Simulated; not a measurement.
## Na2Y (built on the sites of a database entry of LuAg2): phonons and vibrational spectra

How does Na2Y (built on the sites of a database entry of LuAg2) vibrate, and is this structure a minimum?

Main program and level: unnamed code; DFT PBE+D3(BJ), scalar-relativistic, plane waves, PAW.

Most raw output is cut from this account.

The structure was built from a prototype and need not be the compound's stable phase.

## Step 1: Set-up

Symmetry: I4/mmm, No. 139, tetragonal system. The conventional cell has a = 3.875 Å, b = 3.875 Å, c = 9.644 Å, α = 90.00°, β = 90.00°, γ = 90.00°. Nearest to Y lie 10 Na at 3.18 to 3.20 Å. Nearest to Na lie 5 Na at 3.16 to 3.25 Å and 5 Y at 3.18 to 3.20 Å. Farther neighbours are not listed.

## Step 2: Rough relaxation

The start is far from rest, so a relaxation with loose tolerances brings it close first.

Input file input.yaml:

```yaml
crystal:
  lattice:
    - [-1.93733, 1.93733, 4.82217]
    - [1.93733, -1.93733, 4.82217]
    - [1.93733, 1.93733, -4.82217]
  atoms:
    - { symbol: "Y", position: [0.0, 0.0, 0.0] }
    - { symbol: Na, position: [0.66838966, 0.66838966, 0.0] }
    - { symbol: Na, position: [0.33161034, 0.33161034, 0.0] }
kpoints:
  mp_grid: { grid: [8, 8, 8] }
hamiltonian:
  xc: pbe
  dispersion: d3bj
scf:
  occupations: { method: gaussian, width: 0.1 }
output:
  forces: true
  stress: true
  eigenvalues: true
relax:
  adjacent_minimum: "off"
  f_tol: 0.05
  max_steps: 80
  cell: { stress_tol: 0.5 }
```

On the command line:

```
$ dft run input.yaml --threads 8 --pin off --max-ram 14336MiB --backend cpu --events-out ev --progress --plain --runs-dir out
```

The job ended after 16 s (8 threads of Arm Neoverse V2, shared host; peak memory 0.5 GiB).

Step by step (22 of 25):

```tsv
step	energy less that of the first step (eV)	largest force component (eV/Å)	pressure (GPa)	volume (Å³)
1	0.0000	0.2751	7.91	72.40
2	-0.3223	0.1238	4.18	79.74
3	-0.4841	0.0801	2.13	85.30
4	-0.5742	0.0420	0.81	89.52
6	-0.6372	0.0144	-0.52	93.00
7	-0.6406	0.0103	0.40	89.33
8	-0.6423	0.0006	0.00	90.60
9*	-0.6785	0.0003	0.59	90.60
10	-0.7010	0.0056	0.36	91.71
11	-0.7304	0.0094	0.18	92.62
12	-0.7652	0.0501	0.12	92.72
14	-0.8351	0.0790	0.10	92.00
15	-0.8729	0.0064	0.25	91.14
16	-0.8902	0.0092	0.22	90.59
17	-0.6501	0.7744	2.27	89.60
18	-0.8912	0.0019	0.01	91.26
19*	-0.9402	0.0030	0.72	91.26
20	-0.9553	0.0046	0.54	92.28
22	-0.9895	0.0021	0.17	94.83
23	-0.9976	0.0030	0.05	95.86
24	-0.9982	0.0144	-0.02	96.20
25*	-0.9992	0.0143	0.01	96.20
```

Relaxation steps marked * repeat the geometry before them on a plane-wave basis chosen anew for their cell, so energy and pressure can jump there. Other such steps can lie between the rows shown. Relaxation step 17 was tried and not accepted.

Forces are held to the 16 operations that the run works with; a distortion that breaks them can't arise in this run.

```tsv
cell as run	before	after	change
a (Å)	5.546	8.863	+59.8 %
b (Å)	5.546	8.863	+59.8 %
c (Å)	5.546	8.863	+59.8 %
α (°)	139.11	158.17	+13.7 %
β (°)	139.11	158.17	+13.7 %
γ (°)	59.21	31.06	-47.5 %
volume (Å³/atom)	24.13	32.07	+32.9 %
```

The atoms that moved most (Å, as changes of fractional coordinates times the final cell):

```tsv
atom	dx	dy	dz	length
Na3	0.000	0.000	0.032	0.032
Na2	0.000	0.000	-0.032	0.032
```

The relaxed structure:

```xyz
3
Lattice="-1.6782 1.6782 8.5396 1.6782 -1.6782 8.5396 1.6782 1.6782 -8.5396" Properties=species:S:1:pos:R:3 pbc="T T T"
Y     0.0000    0.0000    0.0000
Na    0.0000    0.0000   11.3835
Na    0.0000    0.0000    5.6957
```

This step gave:

```yaml
pressure: 0.005846 GPa
volume_per_atom: 32.07 Å³
gap_on_the_k_mesh: 0 eV
```

In this step the volume went from 24.13 to 32.07 Å³/atom.

## Step 3: Relaxation

Harmonic phonons are second derivatives at a point where the forces vanish, and they are wanted at zero stress, so atoms and cell are relaxed first.

Input file input.yaml:

```yaml
crystal:
  lattice:
    - [-1.6781903445, 1.6781903445, 8.5396333351]
    - [1.6781903445, -1.6781903445, 8.5396333351]
    - [1.6781903445, 1.6781903445, -8.5396333351]
  atoms:
    - { symbol: "Y", position: [0.0, 0.0, 0.0] }
    - { symbol: Na, position: [0.6665123068, 0.6665123068, 0.0] }
    - { symbol: Na, position: [0.3334876932, 0.3334876932, 0.0] }
kpoints:
  mp_grid: { grid: [18, 18, 18] }
hamiltonian:
  xc: pbe
  dispersion: d3bj
scf:
  occupations: { method: gaussian, width: 0.1 }
output:
  forces: true
  stress: true
  eigenvalues: true
  write_density: true
  write_potential: true
  elf: true
  volumetric_format: npy
relax:
  adjacent_minimum: "off"
  f_tol: 0.005
  max_steps: 80
  cell: { stress_tol: 0.05 }
```

Run time: 27 s. Hardware: 8 threads; peak memory 1 GiB.

Relaxation path:

```tsv
step	energy less that of the first step (eV)	largest force component (eV/Å)	pressure (GPa)	volume (Å³)
1	0.0000	0.0160	-0.07	96.20
2	-0.0003	0.0088	-0.02	96.00
3	-0.0005	0.0035	0.03	95.90
4	-0.0006	0.0003	0.01	95.97
5*	-0.0006	0.0003	0.01	95.97
```

Relaxation steps marked * repeat the geometry before them on a plane-wave basis chosen anew for their cell, so energy and pressure can jump there.

The run keeps the 16 symmetry operations that it works with, so distortions that break them were not tested.

```tsv
conventional cell, symmetrised	before	after	change
a (Å)	3.356	3.344	-0.4 %
b (Å)	3.356	3.344	-0.4 %
c (Å)	17.079	17.169	+0.5 %
volume (Å³/atom)	32.07	31.99	-0.2 %
```

The atoms that moved most (Å, as changes of fractional coordinates times the final cell):

```tsv
atom	dx	dy	dz	length
Na2	0.000	0.000	-0.012	0.012
Na3	0.000	0.000	0.012	0.012
```

The relaxed structure:

```cif
data_structure
_symmetry_space_group_name_H-M 'P 1'
_symmetry_Int_Tables_number 1
_cell_length_a 8.9040
_cell_length_b 8.9040
_cell_length_c 8.9040
_cell_angle_alpha 158.356
_cell_angle_beta 158.356
_cell_angle_gamma 30.797
_cell_volume 95.97
loop_
_atom_site_label
_atom_site_type_symbol
_atom_site_fract_x
_atom_site_fract_y
_atom_site_fract_z
_atom_site_occupancy
Y1 Y 0.00000 0.00000 0.00000 1
Na2 Na 0.66582 0.66582 0.00000 1
Na3 Na 0.33418 0.33418 0.00000 1
```

This step gave:

```
pressure        : 0.01183 GPa
volume per atom : 31.99 Å³
```

ELF in the ab plane of the cell as run, not the conventional one, at fractional z = 0.000, with atoms of Y and Na within 0.2 Å of it. It is the smooth field of the valence electrons, not physical close to the nuclei.

Ten even steps from '0' (0.04) to '9' (0.83), each cell a mean:
```
6796113421012333344420279
9899511320000124445542027
7999831231000002455554201
1589951132002310135555420
1036762124103653003555543
3111332124411566400355554
4321111113540264550035554
3333221123563035355003543
1112343334577304535400343
1000125555677730355630133
2000002566677773025651023
3001320147777777401452003
3200465104777777741011001
3310266530477766665200000
2431046453037765444431000
2443005525304764322333221
4455301543630464211112333
4555530155561045211221123
3455553004664014311454201
1345555300254102321478730
1024555531001100331279995
6102455544200000232149999
9720245444421000133116987
6971034432233211234202796
```
Columns run along a (8.9 Å), rows up along b (8.9 Å). Atoms in or near the plane, at fractional coordinates: Y at (0.00, 0.00), Na at (0.67, 0.67), Na at (0.33, 0.33).

Valence density in the ab plane of the cell as run, not the conventional one, at fractional z = 0.000, with atoms of Y and Na within 0.2 Å of it. It is the smooth field of the valence electrons, not physical close to the nuclei.

Values in e/Å³, 13 rows by 16 columns, each cell a mean:
```
 3  3  1  0  0  0  0  0  0  0  0  0  0  0  0  2
 1  2  2  0  0  0  0  0  0  0  0  0  0  0  0  0
 0  0  1  1  0  0  0  0  1  2  0  0  0  0  0  0
 0  0  0  0  0  0  0  0  1  7 10  1  0  0  0  0
 0  0  0  0  0  0  0  0  0  1 11 12  2  0  0  0
 0  0  0  0  0  0  0  0  0  0  0  4  4  0  0  0
 0  0  0  1  0  0  0  0  0  0  0  0  0  0  0  0
 0  0  0  2  8  3  0  0  0  0  0  0  0  0  0  0
 0  0  0  0  6 15  5  0  0  0  0  0  0  0  0  0
 0  0  0  0  0  4  9  2  0  0  0  0  0  0  0  0
 0  0  0  0  0  0  1  1  0  0  0  0  0  1  1  0
 1  0  0  0  0  0  0  0  0  0  0  0  0  1  3  2
 3  1  0  0  0  0  0  0  0  0  0  0  0  0  2  4
```
Columns run along a (8.9 Å), rows up along b (8.9 Å). Atoms in or near the plane, at fractional coordinates: Y at (0.00, 0.00), Na at (0.67, 0.67), Na at (0.33, 0.33).

Electrostatic potential energy in the ab plane of the cell as run, not the conventional one, at fractional z = 0.000, with atoms of Y and Na within 0.2 Å of it. With pseudopotentials it is smooth inside the atoms' cores, unlike the true potential.

Values in eV, 13 rows by 16 columns, each cell a mean:
```
-53 -49 -17   2   6   6   5   5   6   6   7   7   7   5  -3 -31
-19 -41 -37  -9   4   6   5   2   1   4   6   7   7   7   6   1
  4  -5 -16 -12   0   5   6   2 -11 -15   0   6   7   7   7   7
  7   6   3   0   1   4   7   6  -3 -41 -42  -8   5   7   7   7
  6   6   6   6   5   6   7   8   6  -5 -42 -49 -10   4   7   7
  6   4   3   5   7   7   8   8   8   7   0 -26 -29  -2   5   6
  6   4  -1  -8  -1   6   8   8   8   8   7   5  -2  -2   3   6
  6   6   2 -18 -43 -16   4   8   8   8   7   7   6   4   4   5
  7   7   6   1 -30 -54 -25   3   7   7   6   4   5   6   6   6
  7   7   7   6   2 -21 -45 -16   4   7   5   1  -2  -1   4   6
  5   7   7   7   7   4  -3 -10  -1   5   6   3  -8 -23 -16  -2
-10   4   7   7   7   7   6   4   2   4   6   5  -1 -26 -47 -38
-48 -17   2   7   7   7   6   6   6   5   6   7   5  -4 -35 -55
```
Columns run along a (8.9 Å; values clipped at the 3rd and 97th percentile), rows up along b (8.9 Å). Atoms in or near the plane, at fractional coordinates: Y at (0.00, 0.00), Na at (0.67, 0.67), Na at (0.33, 0.33).

In this step the volume went from 32.07 to 31.99 Å³/atom.

## Step 4: Relaxing to small forces for the phonons

Phonons need a cell at rest on their own settings, so the relaxation is repeated with tight tolerances on forces and stress, using the mesh and the filling of the phonon run that follows.

Input file input.yaml:

```yaml
crystal:
  lattice:
    - [-1.6718103788, 1.6718103788, 8.5843387908]
    - [1.6718103788, -1.6718103788, 8.5843387908]
    - [1.6718103788, 1.6718103788, -8.5843387908]
  atoms:
    - { symbol: "Y", position: [0.0, 0.0, 0.0] }
    - { symbol: Na, position: [0.6658247553, 0.6658247553, 0.0] }
    - { symbol: Na, position: [0.3341752447, 0.3341752447, 0.0] }
kpoints:
  mp_grid: { grid: [20, 20, 20] }
hamiltonian:
  xc: pbe
  dispersion: d3bj
scf:
  occupations: { method: methfessel_paxton, width: 0.2 }
output:
  forces: true
  stress: true
  eigenvalues: true
relax:
  adjacent_minimum: "off"
  f_tol: 0.001
  max_steps: 60
  cell: { stress_tol: 0.01 }
```

It took 26 s on 8 threads; peak memory 1.2 GiB; 3.3 min of CPU time.

The steps of the relaxation:

```tsv
step	energy less that of the first step (eV)	largest force component (eV/Å)	pressure (GPa)	volume (Å³)
1	0.0000	0.0010	0.01	95.97
2	0.0000	0.0010	0.01	96.00
3	0.0000	0.0010	0.00	96.07
4	0.0000	0.0008	0.00	96.08
5*	0.0000	0.0008	0.00	96.08
```

Relaxation steps marked * repeat the geometry before them on a plane-wave basis chosen anew for their cell, so energy and pressure can jump there.

Forces are held to the 16 operations that the run works with; a distortion that breaks them can't arise in this run.

```tsv
conventional cell, symmetrised	before	after	change
a (Å)	3.344	3.343	-0.0 %
b (Å)	3.344	3.343	-0.0 %
c (Å)	17.169	17.192	+0.1 %
volume (Å³/atom)	31.99	32.03	+0.1 %
```

The relaxed structure:

```xyz
3
Lattice="-1.6716 1.6716 8.5960 1.6716 -1.6716 8.5960 1.6716 1.6716 -8.5960" Properties=species:S:1:pos:R:3 pbc="T T T"
Y     0.0000    0.0000    0.0000
Na    0.0000    0.0000   11.4454
Na    0.0000    0.0000    5.7466
```

Numbers from this step:

| Quantity | Value |
| --- | --- |
| pressure | -0.004271 GPa |
| volume per atom | 32.03 Å³ |

The largest force component left is 0.82 meV/Å and the pressure is -0.004 GPa, within the tolerances set. The cell now holds 32.03 Å³/atom.

## Step 5: Zone-centre response

The zone centre is the only wavevector solved here; it holds the modes that light can see, as far as symmetry allows. No field response is asked, since the mesh shows no gap.

input.yaml, the sections that differ from step 4:

```yaml
crystal:
  lattice:
    - [-1.6716153836, 1.6716153836, 8.5959567681]
    - [1.6716153836, -1.6716153836, 8.5959567681]
    - [1.6716153836, 1.6716153836, -8.5959567681]
  atoms:
    - { symbol: "Y", position: [0.0, 0.0, 0.0] }
    - { symbol: Na, position: [0.6657406143, 0.6657406143, 0.0] }
    - { symbol: Na, position: [0.3342593857, 0.3342593857, 0.0] }
output:
  eigenvalues: true
phonons:
  method: dfpt
# kpoints, hamiltonian, scf: as in step 4
# relax: removed
```

It took 3.9 min on 8 threads; peak memory 5.6 GiB.

This step gave:

* sum-rule residual before enforcement: 1.71e-5 eV/Å²
* point group: 4/mmm
* highest optical mode at the zone centre (no LO-TO term): 146.7 cm⁻¹
* lowest optical zone-centre mode: 80.67 cm⁻¹

Patterns of degenerate modes are one choice out of their space. The modes at Γ (shares of kinetic energy by element, %):

```tsv
mode	frequency (cm⁻¹)	symmetry	Y %	Na %
1	0.0	acoustic	66	34
2	0.0	acoustic	66	34
3	0.0	acoustic	66	34
4	80.7	Eu	34	66
5	80.7	Eu	34	66
6	84.6	Eg	0	100
7	84.6	Eg	0	100
8	137.0	A2u	34	66
9	146.7	A1g	0	100
```

Displacements in mode 5 (80.7 cm⁻¹), the largest set to 1:
```
Y1   0.52  0.00  0.00
Na2 -1.00  0.00  0.00
Na3 -1.00  0.00  0.00
```

Displacements in mode 9 (146.7 cm⁻¹), the largest set to 1:
```
Y1   0.00  0.00  0.00
Na2  0.00  0.00  1.00
Na3  0.00  0.00 -1.00
```

Before it was imposed, the acoustic sum rule was missed by 1.7e-5 eV/Å². Small misses are needed for a sound result but don't prove that mesh and cutoff are converged. The lowest optical mode is real, 80.7 cm⁻¹.

## Step 6: What came out

```yaml
space_group_after_relaxation_within_0p01_a: I4/mmm
volume_per_atom: 32.0 Å³
electronic_character: no gap on this mesh
highest_optical_mode_at_the_zone_centre_no_lo_to_term: 147 cm⁻¹
lowest_optical_zone_centre_mode: 80.7 cm⁻¹
imaginary_modes_at_gamma_the_only_wavevector_solved: none
```

**Reading.** The structure is stable against zone-centre distortions, since no mode there is imaginary; other wavevectors were not solved, so zone-boundary instabilities are untested. The optical modes at Γ span 81 to 147 cm⁻¹. No dispersion was computed. The highest mode in this list at Γ, 146.7 cm⁻¹, is mostly motion of Na (100 % of the kinetic energy). With no gap, or one that is small against the smearing, the frequencies hang on the k mesh and the smearing, most of all near Kohn anomalies. The phonon runs are without spin polarisation, although the cell has an odd electron count. In the phonons the program treats the change of the C6 weights of the dispersion term with coordination only in part. The starting cell was built on a prototype and not taken from a measurement, so the phase need not exist. These are harmonic frequencies at zero temperature: anharmonic shifts, linewidths and thermal expansion are left out.

[Logs are printed without paths, hosts, clocks, repeated set-up lines and the standing remarks that a program may print on its own settings, such as how far it seeks lower states.]

[Hosts, paths, dates, database ids (printed as entryN), source tags and the programs' standing remarks are cut or masked in the printed files.]
